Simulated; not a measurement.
# Lattice dynamics of GaN (model cell, started as NiAs type), part 2 of 2

Wanted: phonon frequencies of GaN (model cell, started as NiAs type) and what follows from them.

DFT PBEsol, scalar-relativistic, plane waves, PAW; PAW set soft_1.

So far. Step 6 (Relaxing to small forces for the phonons, k-mesh …): The forces vanish by symmetry and the pressure is 0.007 GPa, within the tolerances set. The cell now holds 9.62 Å³/atom. Step 7 (Modes at Γ): Before it was imposed, the acoustic sum rule was missed by 2.9e-5 eV/Å² and the charge sum rule by 0.0051 e. Small misses are needed for a sound result but don't prove that mesh and cutoff are converged. The relaxed cell has a = 2.969, c = 5.041 Å (conventional setting).

The structure was built from a prototype and need not be the compound's stable phase.

### Step 8. The dispersion (continued)

The phonon density of states has structure finer than the step of the table below, so its rows give means over 20 cm⁻¹, whole bins alone (the curve runs from -22.5 to 632 cm⁻¹). Peaks (cm⁻¹: height): 132.5: 0.0447, 272.5: 0.0367, 322.5: 0.0285, 382.5: 0.0210, 442.5: 0.0209, 597.5: 0.0485.

Tetrahedra on a 24×24×12 mesh, mean over bins of 5 cm-1. Interpolated from a 3×3×2 q mesh, rough between the solved points. Table of phonon density of states by wavenumber; means over each step:

```csv
wavenumber (cm⁻¹),phonon density of states (1/cm⁻¹/cell)
0,8.7e-4
20,0.00247
40,0.00610
60,0.0140
80,0.0148
100,0.0207
120,0.0302
140,0.0333
160,0.0250
180,0.0242
200,0.0245
220,0.0214
240,0.0200
260,0.0283
280,0.0297
300,0.0196
320,0.0272
340,0.0127
360,0.0178
380,0.0202
400,0.0165
420,0.0182
440,0.0200
460,0.0173
480,0.0146
500,0.0113
520,0.00603
540,0.00332
560,0.00716
580,0.0280
600,0.0447
620,0.0197
```

The partial phonon density of states has structure finer than the step of the table below, so its rows give means over 20 cm⁻¹, whole bins alone (the curve runs from -29.7 to 658 cm⁻¹). Peaks (cm⁻¹: height): Ga 69.7: 0.0172, 104.3: 0.0292, 134.6: 0.0365, 177.9: 0.0280, 203.8: 0.0268, 273.0: 0.0225, 316.3: 0.0150; N 441.7: 0.0195, 597.4: 0.0449.

Phonopy on the run's constants, 21x21x11 mesh, Gaussian sigma 4.9 cm-1. Interpolated from a 3×3×2 q mesh, rough between the solved points. The partial phonon density of states by wavenumber; means over each step; values in 1/cm⁻¹/cell:

```csv
wavenumber (cm⁻¹),Ga,N
0,7.4e-4,8.0e-5
20,0.00224,1.6e-4
40,0.00578,4.1e-4
60,0.0136,7.6e-4
80,0.0132,4.9e-4
100,0.0216,8.9e-4
120,0.0276,7.2e-4
140,0.0337,6.8e-4
160,0.0226,6.7e-4
180,0.0240,0.00151
200,0.0218,0.00300
220,0.0165,0.00360
240,0.0148,0.00647
260,0.0194,0.00870
280,0.0180,0.0108
300,0.0119,0.00874
320,0.0136,0.0119
340,0.00418,0.0106
360,0.00389,0.0133
380,0.00332,0.0152
400,0.00172,0.0169
420,7.1e-4,0.0173
440,4.6e-4,0.0188
460,3.1e-4,0.0170
480,1.9e-4,0.0146
500,1.0e-4,0.0107
520,4.1e-5,0.00617
540,1.6e-5,0.00377
560,6.0e-5,0.00758
580,5.1e-4,0.0274
600,0.00163,0.0421
620,0.00124,0.0186
640,4.8e-5,3.3e-4
```

Symmetry leaves 6 wavevectors to solve. The lowest mode among them, the acoustic zeros apart, lies at Γ and is imaginary, 19.7i cm⁻¹, so the energy falls along it.

### Step 9. Isotope substitution, element Ga, natural mass 69.723 amu

An isotope changes the mass and not the force constants, so no new electronic calculation is needed; the shifts show which modes move this element.

The same force constants with the mass of Ga changed from 69.723 to 70.925 u (phonopy, no LO-TO term). Both lists are sorted by frequency; levels can cross, so a row need not hold one and the same mode. Modes under 3 cm⁻¹ are left out. Isotope shifts, by row, the first 40 of 45 rows:

```csv
q,rank,natural mass (cm⁻¹),changed mass (cm⁻¹)
0 0 0,1,-19.72,-19.55
0 0 0,2,-19.72,-19.55
0 0 0,6,203.1,202.8
0 0 0,7,308.9,308.5
0 0 0,8,308.9,308.5
0 0 0,9,404.6,404.6
0 0 0,10,404.6,404.6
0 0 0,11,418.1,414.5
0 0 0,12,597.6,597.6
0 0 -0.5,1,10.73,10.65
0 0 -0.5,2,10.73,10.65
0 0 -0.5,3,10.73,10.65
0 0 -0.5,4,10.73,10.65
0 0 -0.5,5,284.6,282.5
0 0 -0.5,6,284.6,282.5
0 0 -0.5,7,359,358.8
0 0 -0.5,8,359,358.8
0 0 -0.5,9,359,358.8
0 0 -0.5,10,359,358.8
0 0 -0.5,11,608.4,607.7
0 0 -0.5,12,608.4,607.7
0 0.3333 0,1,48.7,48.31
0 0.3333 0,2,103.2,102.3
0 0.3333 0,3,123.2,122.2
0 0.3333 0,4,174.5,173.1
0 0.3333 0,5,214,213.9
0 0.3333 0,6,266.2,264.1
0 0.3333 0,7,333.1,333
0 0.3333 0,8,336,333.2
0 0.3333 0,9,463.2,463.2
0 0.3333 0,10,518.3,518.3
0 0.3333 0,11,554.5,554.4
0 0.3333 0,12,619.6,619.2
0 0.3333 -0.5,1,115.3,114.3
0 0.3333 -0.5,2,115.3,114.3
0 0.3333 -0.5,3,210.7,208.9
0 0.3333 -0.5,4,210.7,208.9
0 0.3333 -0.5,5,250.4,248.4
0 0.3333 -0.5,6,250.4,248.4
0 0.3333 -0.5,7,372.2,371.9
```

A mode of this element alone would shift by -0.85 %. The highest zone-centre frequency without the field goes from 597.6 to 597.6 cm⁻¹ (+0.0 %).

### Step 10. Isotope substitution, element N, natural mass 14.007 amu

The same for N, from 14.01 to 15.00 u.

A mode of this element alone would shift by -3.37 %. The highest zone-centre frequency without the field goes from 597.6 to 577.5 cm⁻¹ (-3.4 %).

### Step 11. Results

- space group after relaxation (within 0.01 Å): P6_3/mmc
- volume per atom: 9.62 Å³
- gap on the k-mesh: 1.21 eV
- highest optical mode at the zone centre (no LO-TO term): 598 cm⁻¹
- top of the zone-centre spectrum with the field: 630 cm⁻¹
- lowest optical zone-centre mode: -19.7 cm⁻¹
- mean high-frequency dielectric constant: 8.91
- largest Born charge (third of the trace): 3.54 e
- lowest mode on the q mesh (acoustic modes at Γ apart): -19.7 cm⁻¹
- highest frequency on the path or at a solved wavevector: 630 cm⁻¹
- imaginary modes on the 3×3×2 q mesh: yes

In words: Modes are clearly imaginary (beyond 10i cm⁻¹) at 1 of the 6 irreducible wavevectors, most at Γ (19.7i cm⁻¹), so this structure is not a minimum of the energy. Without the field, the optical modes at Γ span -20 to 598 cm⁻¹ (negative means imaginary). The highest mode in this list at Γ, 597.6 cm⁻¹, is mostly motion of N (100 % of the kinetic energy). With the macroscopic field of the longitudinal modes the top of the zone-centre spectrum lies at 630 cm⁻¹, against 598 cm⁻¹ without it. Among the real modes, the strongest infrared line is at 309 cm⁻¹. Averaged over orientations, the strongest Raman line at 532 nm and 300 K is at 405 cm⁻¹. The tensors are the static, non-resonant ones, while 532 nm light (2.33 eV) lies above the computed gap. With the field response the log warns that the k mesh is coarse for the force constants too, so the frequencies may not be converged. The q mesh stands for a supercell only 8.9 Å across, so branches between the solved wavevectors are rough. The program warns that the interpolation holds no quadrupole term, so branches close to Γ can be off in this crystal. The PAW files were made for PBE and serve the other functionals too. The starting cell was built on a prototype and not taken from a measurement, so the phase need not exist. These are harmonic frequencies at zero temperature: anharmonic shifts, linewidths and thermal expansion are left out.

Measured cost: 3 min on 4 threads of AMD EPYC 7R13 (Zen 3), shared host (DFPT phonons, PBEsol, GaN, 4 atoms, k-mesh 12×12×8, cutoff 420 eV, q-mesh 3×3×2).

[Logs are printed without paths, hosts, clocks, repeated set-up lines and the standing remarks that a program may print on its own settings, such as how far it seeks lower states.]

[Hosts, paths, dates, database ids (printed as entryN), source tags and the programs' standing remarks are cut or masked in the printed files.]
